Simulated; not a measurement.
# I(V) of Pd(100) / 5.0 Å / 5 layers Ir(100) / 4.5 Å / Pd(100)

Wanted: I(V), the biased transmission and the potential profile of Pd(100) / 5.0 Å / 5 layers Ir(100) / 4.5 Å / Pd(100).

Main program and level: unnamed code; plane-wave DFT, PBE, PAW files; density and current solved under bias between two reservoirs (Landauer), atoms on ideal sites; PAW set soft_1.

### Step 1. Starting point

The cell holds 31 atoms: 26 Pd and 5 Ir. Cell: a = 2.751 Å, b = 2.751 Å, c = 77.659 Å, α = 90.0°, β = 90.0°, γ = 90.0°. It derives from Pd and Ir. Regions: left lead, 13 atoms (13 Pd); right lead, 13 atoms (13 Pd); film, 5 atoms (5 Ir). Vacuum lies along c.

### Step 2. With a voltage probe of 50 meV

The density is solved on a 7×7 mesh with one point along the slab's normal, since vacuum closes the cell; the transmission takes a finer 14×14 mesh, because tunnelling weighs small parts of the zone. The current is taken at 300 K, and the energy step of 0.036 eV resolves that Fermi function; the density is filled with the wider smearing of 0.1 eV, which the coarser mesh needs. The outer part of each lead acts as a reservoir. The middle film gets a voltage probe: a level width of 0.05 eV and a Fermi level of its own, at which no net current enters it.

The input, input.yaml:

```yaml
crystal:
  lattice:
    - [2.7505039575, 0.0, 0.0]
    - [0.0, 2.7505039575, 0.0]
    - [0.0, 0.0, 77.6587012634]
  atoms:
    - { symbol: Pd, position: [0.0, 0.0, 0.0901379998] }
    - { symbol: Pd, position: [0.5, 0.5, 0.1151821992] }
    - { symbol: Pd, position: [0.0, 0.0, 0.1402263986] }
    - { symbol: Pd, position: [0.5, 0.5, 0.165270598] }
    - { symbol: Pd, position: [0.0, 0.0, 0.1903147974] }
    - { symbol: Pd, position: [0.5, 0.5, 0.2153589968] }
    - { symbol: Pd, position: [0.0, 0.0, 0.2404031962] }
    - { symbol: Pd, position: [0.5, 0.5, 0.2654473957] }
    - { symbol: Pd, position: [0.0, 0.0, 0.2904915951] }
    - { symbol: Pd, position: [0.5, 0.5, 0.3155357945] }
    - { symbol: Pd, position: [0.0, 0.0, 0.3405799939] }
    - { symbol: Pd, position: [0.5, 0.5, 0.3656241933] }
    - { symbol: Pd, position: [0.0, 0.0, 0.3906683927] }
    - { symbol: Ir, position: [0.5, 0.5, 0.4550526783] }
    - { symbol: Ir, position: [0.0, 0.0, 0.4791359463] }
    - { symbol: Ir, position: [0.5, 0.5, 0.5032192143] }
    - { symbol: Ir, position: [0.0, 0.0, 0.5273024823] }
    - { symbol: Ir, position: [0.5, 0.5, 0.5513857503] }
    - { symbol: Pd, position: [0.0, 0.0, 0.6093316073] }
    - { symbol: Pd, position: [0.5, 0.5, 0.6343758067] }
    - { symbol: Pd, position: [0.0, 0.0, 0.6594200061] }
    - { symbol: Pd, position: [0.5, 0.5, 0.6844642055] }
    - { symbol: Pd, position: [0.0, 0.0, 0.7095084049] }
    - { symbol: Pd, position: [0.5, 0.5, 0.7345526043] }
    - { symbol: Pd, position: [0.0, 0.0, 0.7595968038] }
    - { symbol: Pd, position: [0.5, 0.5, 0.7846410032] }
    - { symbol: Pd, position: [0.0, 0.0, 0.8096852026] }
    - { symbol: Pd, position: [0.5, 0.5, 0.834729402] }
    - { symbol: Pd, position: [0.0, 0.0, 0.8597736014] }
    - { symbol: Pd, position: [0.5, 0.5, 0.8848178008] }
    - { symbol: Pd, position: [0.0, 0.0, 0.9098620002] }
kpoints:
  mp_grid: { grid: [7, 7, 1] }
hamiltonian:
  xc: pbe
  pseudopotentials: { kind: paw, paw: { folder: soft_1 } }
scf:
  occupations: { method: fermi_dirac, width: 0.1 }
  max_iter: 80
output:
  current_voltage:
    leads: [[5, 7], [23, 25]]
    bias: [0.5]
    kmesh: [14, 14]
    de: 0.036
    electrode_ends: [12, 18]
    voltage_probe: { sites: [13, 17], broadening: 0.05 }
  write_potential: true
  write_density: true
  volumetric_format: npy
```

Launch:

```
> dft run input.yaml --threads 4 --pin off --max-ram 15360MiB --backend cpu --events-out ev --progress --plain --runs-dir out
```

Numbers of over 12 decimals in the logs are rounded to 6 here.

The program printed:

```text
Engine: dft, aarch64-unknown-linux-gnu
Pseudopotentials: kind: paw
Pseudopotential: Pd, paw, valence charge 18, recommended cutoff 420 eV (normal), soft_1/Pd.paw
Pseudopotential: Ir, paw, valence charge 17, recommended cutoff 420 eV (normal), soft_1/Ir.paw
Functional definition: PBE
  parameter kappa = 0.804
  parameter beta = 0.066725
  exchange = pbe_x(kappa = kappa, mu = beta*pi^2/3)
  correlation = pbe_c(beta = beta)
Crystal: 31 atoms, lattice volume = 587.509 Å³
Basis set: ecut = 420 eV, 11711 PW (Γ)
Bands: 332, of which v1, the nominal top of the filled ones, is band 277 counted from 1 (276 counted from 0)
Symmetry: 8 space group operations
Space group: P4mm (ITA 99), of the structure as read, at distance tolerance 8.4e-5 Å
k-points: 10 of 49
Non-local potential: Pd, projectors of the file, l = 0: 2, l = 1: 2, l = 2: 2, l = 3: 1
Non-local potential: Ir, projectors of the file, l = 0: 3, l = 1: 2, l = 2: 2, l = 3: 1
PAW form: soft (Blöchl's): semilocal exchange-correlation on the pseudo side does not see the compensation charge
PAW one-centre angular grid: Pd, 590 points (default); XC on 64 Gauss nodes
PAW one-centre angular grid: Ir, 590 points (default); XC on 64 Gauss nodes
Initial wavefunctions: pseudopotential atomic-orbital guess
Functional: x = pbe(κ = 0.804, μ = 0.219515), c = pbe(β = 0.066725)
SCF iter   1: F=—  HF=-241033.215500 eV  |F-HF|=—  |Δ(HF+E_count)|=         —  Δρ=1.90e-1  dr2=1.20e4  ethr=3.10e-3  ⟨swp⟩=6.1  Hψ=12154  notcnv=0  defer=93
preconditioner: auto → LDOS  [metal: Δε(μ)=0.027 eV  Ē_g=7.368 eV  σ=0.100 eV  W_gap=0.07  n_scr=206 (ndim 8)  ℏωp=26.8 eV  f_vac=0.201  D(μ)=51.09/eV (n_scr^D=650)  β→1.0]
SCF iter   2: F=—  HF=-241089.490054 eV  |F-HF|=—  |Δ(HF+E_count)|=    5.63e1  Δρ=2.80e-1  dr2=2.97e4  ethr=3.10e-3  ⟨swp⟩=4.0  Hψ=8748  notcnv=0  defer=226  recentre
SCF iter   3: F=—  HF=-240981.631940 eV  |F-HF|=—  |Δ(HF+E_count)|=    1.08e2  Δρ=8.83e-2  dr2=2.09e3  ethr=3.10e-3  ⟨swp⟩=3.3  Hψ=8461  notcnv=0  defer=309
SCF iter   4: F=—  HF=-240975.353235 eV  |F-HF|=—  |Δ(HF+E_count)|=    6.28e0  Δρ=1.70e-2  dr2=2.82e1  ethr=3.10e-3  ⟨swp⟩=2.3  Hψ=3951  notcnv=0  defer=279
SCF iter   5: F=—  HF=-240975.156401 eV  |F-HF|=—  |Δ(HF+E_count)|=   1.97e-1  Δρ=7.93e-3  dr2=2.04e0  ethr=3.10e-3  ⟨swp⟩=2.0  Hψ=4954  notcnv=0  defer=280
SCF iter   6: F=—  HF=-240975.078758 eV  |F-HF|=—  |Δ(HF+E_count)|=   7.76e-2  Δρ=2.99e-3  dr2=1.14e0  ethr=3.69e-4  ⟨swp⟩=2.0  Hψ=4807  notcnv=0  defer=280
SCF iter   7: F=—  HF=-240975.077915 eV  |F-HF|=—  |Δ(HF+E_count)|=   8.43e-4  Δρ=1.15e-3  dr2=1.72e-1  ethr=2.05e-4  ⟨swp⟩=1.2  Hψ=3119  notcnv=0  defer=280
SCF iter   8: F=—  HF=-240975.077621 eV  |F-HF|=—  |Δ(HF+E_count)|=   2.95e-4  Δρ=5.70e-4  dr2=7.04e-3  ethr=3.10e-5  ⟨swp⟩=1.8  Hψ=3801  notcnv=0  defer=280
SCF iter   9: F=—  HF=-240975.077477 eV  |F-HF|=—  |Δ(HF+E_count)|=   1.43e-4  Δρ=3.36e-4  dr2=9.84e-3  ethr=1.27e-6  ⟨swp⟩=2.0  Hψ=4404  notcnv=0  defer=280
SCF iter  10: F=—  HF=-240975.077409 eV  |F-HF|=—  |Δ(HF+E_count)|=   6.86e-5  Δρ=1.30e-4  dr2=8.87e-4  ethr=1.27e-6  ⟨swp⟩=1.1  Hψ=3041  notcnv=0  defer=280
SCF iter  11: F=—  HF=-240975.077418 eV  |F-HF|=—  |Δ(HF+E_count)|=   9.64e-6  Δρ=4.40e-5  dr2=4.42e-5  ethr=1.60e-7  ⟨swp⟩=1.4  Hψ=3135  notcnv=0  defer=280
SCF iter  12: F=—  HF=-240975.077257 eV  |F-HF|=—  |Δ(HF+E_count)|=   1.61e-4  Δρ=2.05e-5  dr2=1.04e-5  ethr=7.99e-9  ⟨swp⟩=2.0  Hψ=4724  notcnv=0  defer=280
SCF iter  13: F=—  HF=-240975.077257 eV  |F-HF|=—  |Δ(HF+E_count)|=   6.16e-8  Δρ=1.47e-5  dr2=2.43e-6  ethr=1.89e-9  ⟨swp⟩=2.2  Hψ=4931  notcnv=0  defer=280
SCF iter  14: F=—  HF=-240975.077257 eV  |F-HF|=—  |Δ(HF+E_count)|=   3.03e-7  Δρ=5.66e-6  dr2=3.78e-7  ethr=4.40e-10  ⟨swp⟩=2.2  Hψ=4588  notcnv=0  defer=280
SCF iter  15: F=—  HF=-240975.077257 eV  |F-HF|=—  |Δ(HF+E_count)|=   6.46e-9  Δρ=2.78e-6  dr2=1.29e-7  ethr=1.81e-11  ⟨swp⟩=13.7  Hψ=14896  notcnv=0
SCF iter  16: F=-240975.077257 eV  HF=-240975.077257 eV  |F-HF|=1.56e-8  |Δ(HF+E_count)|=   1.67e-8  Δρ=1.15e-6  dr2=1.63e-8  ethr=1.81e-11  ⟨swp⟩=3.9  Hψ=7912  notcnv=0
SCF 1 converged in 16 iterations: F = -240975.077257 eV  dr2 = 1.63e-8
  greatest PAW one-centre occupation: 1.000 electrons in one spin orbital (limit 2), on the Ir atom at site 16 (counted from 0), in its partial waves of l = 0
bias +0 V, iteration  1: dr2 5.36e-1 eV, mean Fermi level 14.7736 eV
bias +0 V, iteration  2: dr2 2.86e-2 eV, mean Fermi level 14.7705 eV
bias +0 V, iteration  3: dr2 7.46e-3 eV, mean Fermi level 14.7752 eV
bias +0 V, iteration  4: dr2 1.07e-3 eV, mean Fermi level 14.7721 eV
bias +0 V, iteration  5: dr2 2.11e-4 eV, mean Fermi level 14.7732 eV
bias +0 V, iteration  6: dr2 3.07e-5 eV, mean Fermi level 14.7734 eV
bias +0 V, iteration  7: dr2 4.49e-6 eV, mean Fermi level 14.7732 eV
bias +0 V, iteration  8: dr2 8.12e-7 eV, mean Fermi level 14.7732 eV
bias +0 V, iteration  9: dr2 1.30e-7 eV, mean Fermi level 14.7732 eV
bias +0 V, iteration 10: dr2 1.60e-8 eV, mean Fermi level 14.7732 eV
transmission: 227 of 2268 steps passed
transmission: 454 of 2268 steps passed
[...]
transmission: 2268 of 2268 steps passed
bias +0.5 V, iteration  1: dr2 3.21e3 eV, mean Fermi level 14.8491 eV
bias +0.5 V, iteration  2: dr2 1.09e3 eV, mean Fermi level 14.7917 eV
bias +0.5 V, iteration  3: dr2 8.69e0 eV, mean Fermi level 14.7925 eV
bias +0.5 V, iteration  4: dr2 5.94e0 eV, mean Fermi level 14.7907 eV
bias +0.5 V, iteration  5: dr2 4.54e-1 eV, mean Fermi level 14.7895 eV
bias +0.5 V, iteration  6: dr2 8.59e-2 eV, mean Fermi level 14.7893 eV
bias +0.5 V, iteration  7: dr2 8.73e-2 eV, mean Fermi level 14.7895 eV
bias +0.5 V, iteration  8: dr2 4.72e-3 eV, mean Fermi level 14.7896 eV
bias +0.5 V, iteration  9: dr2 1.95e-3 eV, mean Fermi level 14.7897 eV
bias +0.5 V, iteration 10: dr2 1.75e-4 eV, mean Fermi level 14.7898 eV
bias +0.5 V, iteration 11: dr2 2.19e-5 eV, mean Fermi level 14.7898 eV
bias +0.5 V, iteration 12: dr2 1.36e-5 eV, mean Fermi level 14.7898 eV
bias +0.5 V, iteration 13: dr2 7.86e-6 eV, mean Fermi level 14.7898 eV
bias +0.5 V, iteration 14: dr2 2.67e-6 eV, mean Fermi level 14.7898 eV
bias +0.5 V, iteration 15: dr2 3.09e-7 eV, mean Fermi level 14.7898 eV
bias +0.5 V, iteration 16: dr2 1.55e-7 eV, mean Fermi level 14.7898 eV
bias +0.5 V, iteration 17: dr2 2.43e-8 eV, mean Fermi level 14.7898 eV
transmission: 227 of 2268 steps passed
transmission: 454 of 2268 steps passed
[...]
transmission: 2268 of 2268 steps passed
bias +0.5 V, iteration  1: dr2 5.49e-1 eV, mean Fermi level 14.7924 eV
bias +0.5 V, iteration  2: dr2 2.71e-1 eV, mean Fermi level 14.7919 eV
bias +0.5 V, iteration  3: dr2 3.05e-2 eV, mean Fermi level 14.7934 eV
bias +0.5 V, iteration  4: dr2 1.12e-3 eV, mean Fermi level 14.7930 eV
bias +0.5 V, iteration  5: dr2 2.73e-4 eV, mean Fermi level 14.7929 eV
bias +0.5 V, iteration  6: dr2 2.50e-5 eV, mean Fermi level 14.7928 eV
bias +0.5 V, iteration  7: dr2 2.46e-6 eV, mean Fermi level 14.7928 eV
bias +0.5 V, iteration  8: dr2 2.04e-6 eV, mean Fermi level 14.7928 eV
bias +0.5 V, iteration  9: dr2 1.45e-7 eV, mean Fermi level 14.7928 eV
bias +0.5 V, iteration 10: dr2 8.40e-8 eV, mean Fermi level 14.7928 eV
transmission: 227 of 2268 steps passed
transmission: 454 of 2268 steps passed
[...]
transmission: 2268 of 2268 steps passed
bias +0.5 V, iteration  1: dr2 1.43e-1 eV, mean Fermi level 14.7915 eV
bias +0.5 V, iteration  2: dr2 5.61e-2 eV, mean Fermi level 14.7916 eV
bias +0.5 V, iteration  3: dr2 3.62e-3 eV, mean Fermi level 14.7912 eV
bias +0.5 V, iteration  4: dr2 2.36e-4 eV, mean Fermi level 14.7913 eV
bias +0.5 V, iteration  5: dr2 5.07e-5 eV, mean Fermi level 14.7912 eV
bias +0.5 V, iteration  6: dr2 3.16e-6 eV, mean Fermi level 14.7913 eV
bias +0.5 V, iteration  7: dr2 4.25e-7 eV, mean Fermi level 14.7913 eV
bias +0.5 V, iteration  8: dr2 9.63e-7 eV, mean Fermi level 14.7913 eV
bias +0.5 V, iteration  9: dr2 2.10e-8 eV, mean Fermi level 14.7913 eV
transmission: 227 of 2268 steps passed
transmission: 454 of 2268 steps passed
[...]
transmission: 2268 of 2268 steps passed
WARN: The output density's exchange-correlation potential varies sharply where the density is thin. Do not read a vacuum level from v_tot or v_xc, or from such a field of the output density. On a cell that repeats whose density bears no net charge and no dipole along the vacuum's axis use v_es (v_loc + v_h of the components); under efield.dipole_correction with no amplitude use v_es + v_field, which holds any externa [...]
SCF converged after 16 iterations
Free energy (F): -240975.077257 eV
Harris-Foulkes:  -240975.077257 eV  (|F-HF|=1.56e-8)
Internal energy: -240973.228297 eV  (E = F + TS)
E sigma→0 (E₀):  -240974.152777 eV
Entropy (-TS):   -1.848959 eV (-59.644 meV/atom)
Fermi energy:    14.769374 eV
--- Per-component energies (eV) ---
  E_band       = -7205.054824
  E_kinetic    = 14365.151253
  E_local      = -848781.763395  (includes V_loc(G=0)·N_el)
  E_nonlocal   = 10591.163958
  E_hartree    = 417475.591420
  E_xc         = -4747.870642
  E_vxc        = -5831.267041  (∫ρ·V_xc dr)
  E_paw        = -145410.810759  (= ΣΔE_a)
  E_vpaw       = -12499.516844  (= ΣTr[D̂ρ^β])
  E_aug_tail   = 0.008044  (compensation charges beyond the density's cutoff)
  E_ewald      = 315535.301824
  E_smearing   = -1.848959  (= −TS)
  E_closure    = 0.000000  (closes the sum)
  Σ components = -240975.077257   (vs F -240975.077257, Δ=0.00e0)
--- Band table (eV; the first three rows and the last of 10) ---
  k-point 0: bands = [... 273 lower, 14.4269, 14.5442, 14.5443, 14.6330, 14.6331, 14.6834, 14.6834, 14.6837, ... 51 higher]
  k-point 1: bands = [... 273 lower, 14.2084, 14.2228, 14.3147, 14.3666, 14.3669, 14.4421, 14.4428, 14.5332, ... 51 higher]
  k-point 2: bands = [... 273 lower, 14.3589, 14.3925, 14.5034, 14.5035, 14.5542, 14.5550, 14.5554, 14.6341, ... 51 higher]
  k-point 9: bands = [... 273 lower, 15.1219, 15.2974, 15.5736, 15.6660, 16.1387, 16.4071, 16.6182, 17.2108, ... 51 higher]
--- Current–voltage curve ---
  leads      : [5, 7] from 7.00 to 30.34 and [23, 25] from 47.32 to 70.66 Å, reservoirs outside 21.85 and 55.81
  electrodes : end at 30.34 and 47.32 Å
  density    : 369 bands, filled at a thermal energy of 1.000e-1 eV; current at 300 K
  bias (V)   current (A)   every other point   every other energy   edges, levels   drop (V)   electrons moved   misfit (meV)   iterations
        +0      0.0000e0            0.0000e0             0.0000e0        0.0000e0     +0.000            0.00e0           46.2   10
      +0.5     1.9806e-6           2.2934e-6            1.9858e-6       6.4408e-9     +0.492           6.38e-3           47.0   36
  At 0 V the conductance is 4.4434e-6 S, 5.8734e13 S/m².
```

The job ended after 29 min (4 threads of Arm Neoverse V1, shared host; peak memory 4.9 GiB; 1.6 h of CPU time).

In the SCF lines HF is the Harris–Foulkes energy and dr2 the Hartree energy of the density residual, in eV; the loop may stop once dr2 is under the threshold and the program's other checks hold. Hψ counts applications of the Hamiltonian.

Numbers from this step:

| Property | Result |
| --- | --- |
| free energy | -240975.0773 eV |
| energy at zero smearing | -240974.1528 eV |
| Fermi energy | 14.77 eV |
| conductance at 0 V | 5.87e13 S/m² |
| conductance at 0 V per cell | 0.05735 G₀ |
| current at 0.5 V | 1.98e-6 A |
| voltage drop at 0.5 V | 0.4924 V |
| cell area | 7.565 Å² |
| I/V at the lowest positive bias, per cell | 0.05112 G₀ |

Cell area 7.565 Å². The current through one cell, I by bias:

| bias (V) | current through one cell, I (μA) |
| --- | --- |
| 0.000 | 0 |
| 0.500 | 1.98 |

Curves for up to five of the biases; the window between the two Fermi levels is ±V/2. Table of transmission per spin, zone mean by energy, zero at the mean Fermi level; read off at these points:

| energy (eV) | 0 V | 0.5 V |
| --- | --- | --- |
| -0.540 | - | 0.0277 |
| -0.504 | - | 0.0221 |
| -0.468 | - | 0.0197 |
| -0.432 | - | 0.0140 |
| -0.396 | - | 0.0151 |
| -0.360 | - | 0.0191 |
| -0.324 | - | 0.0192 |
| -0.288 | 0.0152 | 0.0167 |
| -0.252 | 0.0189 | 0.0169 |
| -0.216 | 0.0226 | 0.0196 |
| -0.180 | 0.0138 | 0.0218 |
| -0.144 | 0.0152 | 0.0242 |
| -0.108 | 0.0166 | 0.0219 |
| -0.072 | 0.0193 | 0.0233 |
| -0.036 | 0.0225 | 0.0198 |
| 0.000 | 0.0230 | 0.0163 |
| 0.036 | 0.0256 | 0.0154 |
| 0.072 | 0.0200 | 0.0139 |
| 0.108 | 0.0173 | 0.0162 |
| 0.144 | 0.0150 | 0.0180 |
| 0.180 | 0.0140 | 0.0188 |
| 0.216 | 0.0143 | 0.0220 |
| 0.252 | 0.0162 | 0.0239 |
| 0.288 | 0.0187 | 0.0247 |
| 0.324 | - | 0.0246 |
| 0.360 | - | 0.0222 |
| 0.396 | - | 0.0188 |
| 0.432 | - | 0.0166 |
| 0.468 | - | 0.0156 |
| 0.504 | - | 0.0146 |
| 0.540 | - | 0.0137 |

Open channels of the leads at 0 V, zone mean against energy, zero at the Fermi level:

| energy (eV) | channels left | channels right |
| --- | --- | --- |
| -0.288 | 2.24 | 2.24 |
| -0.252 | 2.27 | 2.27 |
| -0.216 | 2.51 | 2.51 |
| -0.180 | 2.41 | 2.41 |
| -0.144 | 2.39 | 2.39 |
| -0.108 | 2.24 | 2.23 |
| -0.072 | 2.05 | 2.05 |
| -0.036 | 1.76 | 1.76 |
| 0.000 | 1.47 | 1.47 |
| 0.036 | 1.19 | 1.19 |
| 0.072 | 1.07 | 1.07 |
| 0.108 | 1.03 | 1.03 |
| 0.144 | 1.05 | 1.05 |
| 0.180 | 1.05 | 1.05 |
| 0.216 | 0.781 | 0.781 |
| 0.252 | 0.740 | 0.740 |
| 0.288 | 0.658 | 0.658 |

The Hartree potential energy less that at 0 V, planar mean, 0.5 V by z:

| z (Å) | Hartree potential energy less that at 0 V, planar mean, 0.5 V (eV) |
| --- | --- |
| 0 | 0.0175 |
| 2 | 0.109 |
| 4 | 0.200 |
| 6 | 0.267 |
| 8 | 0.267 |
| 10 | 0.268 |
| 12 | 0.267 |
| 14 | 0.266 |
| 16 | 0.265 |
| 18 | 0.264 |
| 20 | 0.263 |
| 22 | 0.264 |
| 24 | 0.264 |
| 26 | 0.265 |
| 28 | 0.264 |
| 30 | 0.262 |
| 32 | 0.189 |
| 34 | -0.0792 |
| 36 | -0.0975 |
| 38 | -0.100 |
| 40 | -0.101 |
| 42 | -0.101 |
| 44 | -0.0993 |
| 46 | -0.204 |
| 48 | -0.226 |
| 50 | -0.227 |
| 52 | -0.228 |
| 54 | -0.227 |
| 56 | -0.227 |
| 58 | -0.228 |
| 60 | -0.228 |
| 62 | -0.228 |
| 64 | -0.230 |
| 66 | -0.231 |
| 68 | -0.232 |
| 70 | -0.232 |
| 72 | -0.226 |
| 74 | -0.150 |
| 76 | -0.0583 |

The biased cycles converged, and the potential of a lead differs from one period to the next by at most 47 meV, within some hundredths of an eV as wanted.

By hand: at 0.5 V the transmission averages 0.0193 per spin between −V/2 and V/2, so I ≈ G0 T V = 7.748×10⁻⁵ S × 0.0193 × 0.5 V = 7.5e-7 A, against 2.0e-6 A from the program's sum. The listed transmission is the coherent part alone; the rest of the current passes by way of the voltage probe.

(Continued in part 2 of 2.)

[Logs are printed without paths, hosts, clocks, repeated set-up lines and the standing remarks that a program may print on its own settings, such as how far it seeks lower states.]

[Hosts, paths, dates, database ids (printed as entryN), source tags and the programs' standing remarks are cut or masked in the printed files.]
